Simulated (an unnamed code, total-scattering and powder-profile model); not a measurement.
## Reading a pair distribution function

The sample is crystalline VCuS3. Simulated PDF in the usual small-box form: Gaussian pair peaks weighted by bi bj/⟨b⟩² (atomic numbers for X-rays), the baseline −4πρ₀r, resolution damping and a Fourier cut at Qmax. Settings: X-ray weights (bi = Z), Uiso Cu 0.003, V 0.0038, S 0.0043 Å², Qmax 20 Å⁻¹, Qdamp 0.06 Å⁻¹, Qbroad 0.017 Å⁻¹, δ₂ 0 Å², r up to 12.0 Å.

```text
 0.90  -0.61   1.00  -0.65   1.10  -0.83   1.20  -0.82
 1.30  -0.84   1.40  -1.06   1.50  -1.01   1.60  -1.03
 1.70  -1.31   1.80  -1.19   1.90  -1.21   2.00  -1.49
 2.10  -0.04   2.20   2.29   2.30   1.84   2.40  -0.55
 2.50  -1.69   2.60  -1.85   2.70  -1.82   2.80  -1.75
 2.90  -2.22   3.00   0.01   3.10   6.54   3.20   8.90
 3.30   2.70   3.40  -2.48   3.50  -2.10   3.60  -2.32
 3.70  -2.33   3.80   1.57   3.90   3.39   4.00   0.00
 4.10  -2.64   4.20  -2.85   4.30  -2.17   4.40   0.85
 4.50   3.08   4.60   0.15   4.70  -3.40   4.80  -2.63
 4.90   0.47   5.00   3.09   5.10   2.21   5.20  -2.58
 5.30  -2.85   5.40   4.89   5.50   9.00   5.60   3.35
 5.70  -2.82   5.80  -3.96   5.90  -3.66   6.00  -3.96
 6.10  -3.97   6.20  -1.59   6.30   3.09   6.40   3.27
 6.50  -2.06   6.60  -2.26   6.70   2.46   6.80   0.65
 6.90  -2.89   7.00   1.96   7.10   5.26   7.20   0.13
 7.30  -1.12   7.40   3.45   7.50   2.23   7.60  -2.16
 7.70  -1.62   7.80  -0.89   7.90  -2.50   8.00  -2.04
 8.10  -1.42   8.20  -0.93   8.30   4.77   8.40   9.82
 8.50   4.25   8.60  -4.65   8.70  -5.93   8.80  -3.75
 8.90  -3.86   9.00  -3.31   9.10  -1.16   9.20  -0.09
 9.30   0.63   9.40   2.20   9.50   3.10   9.60   2.35
 9.70   0.56   9.80  -0.49   9.90   0.89  10.00   2.88
10.10   2.33  10.20   0.37  10.30  -0.31  10.40  -0.14
10.50  -0.35  10.60  -1.83  10.70  -4.88  10.80  -5.60
10.90  -0.99  11.00   2.62  11.10  -0.41  11.20  -2.89
11.30   2.05  11.40   7.92  11.50   7.45  11.60   3.16
11.70  -1.10  11.80  -4.42
```
(pairs of r in Å and G in Å⁻²)

Q: Which pairs make the first peaks, at what distances and how many?

| maximum (Å) | G (Å⁻²) | heaviest pairs near it |
| --- | --- | --- |
| 2.24 | 2.5 | V–S 2.243 Å, 6 per V on average |
| 3.18 | 9.2 | Cu–S 3.173 Å, 12 per Cu on average; S–S 3.173 Å, 8 per S on average |
| 3.88 | 3.5 | Cu–V 3.886 Å, 8 per Cu on average |

Weights bi bj/⟨b⟩² an atom pair: Cu–Cu 2.10, Cu–V 1.67, Cu–S 1.16, V–V 1.32, V–S 0.92, S–S 0.64.

Below the shortest distance G follows −4πρ₀r with ρ₀ = 0.0554 Å⁻³, a slope of -0.696 Å⁻³. The cut at Qmax adds ripples of period 2π/Qmax = 0.31 Å.

The structure:

Space group Pm-3m (no. 221), a = 4.4869 Å.

```csv
site,atom,x,y,z
1a,Cu,0,0,0
1b,V,1/2,1/2,1/2
3c,S,0,1/2,1/2
```

A made-up structure: cell and coordinates come from a PBEsol relaxation of a made-up starting structure.

Run time: 15 s on 4 threads of Intel Xeon at 2.60GHz (Ice Lake), shared host (unnamed code, cell relaxation, PBEsol, spin-polarised, VCuS3, 5 atoms, k-mesh 6×6×6, cutoff 420 eV).

[Logs are printed without paths, hosts, clocks, repeated set-up lines and the standing remarks that a program may print on its own settings, such as how far it seeks lower states.]

[A formula made up here can match a known compound.]
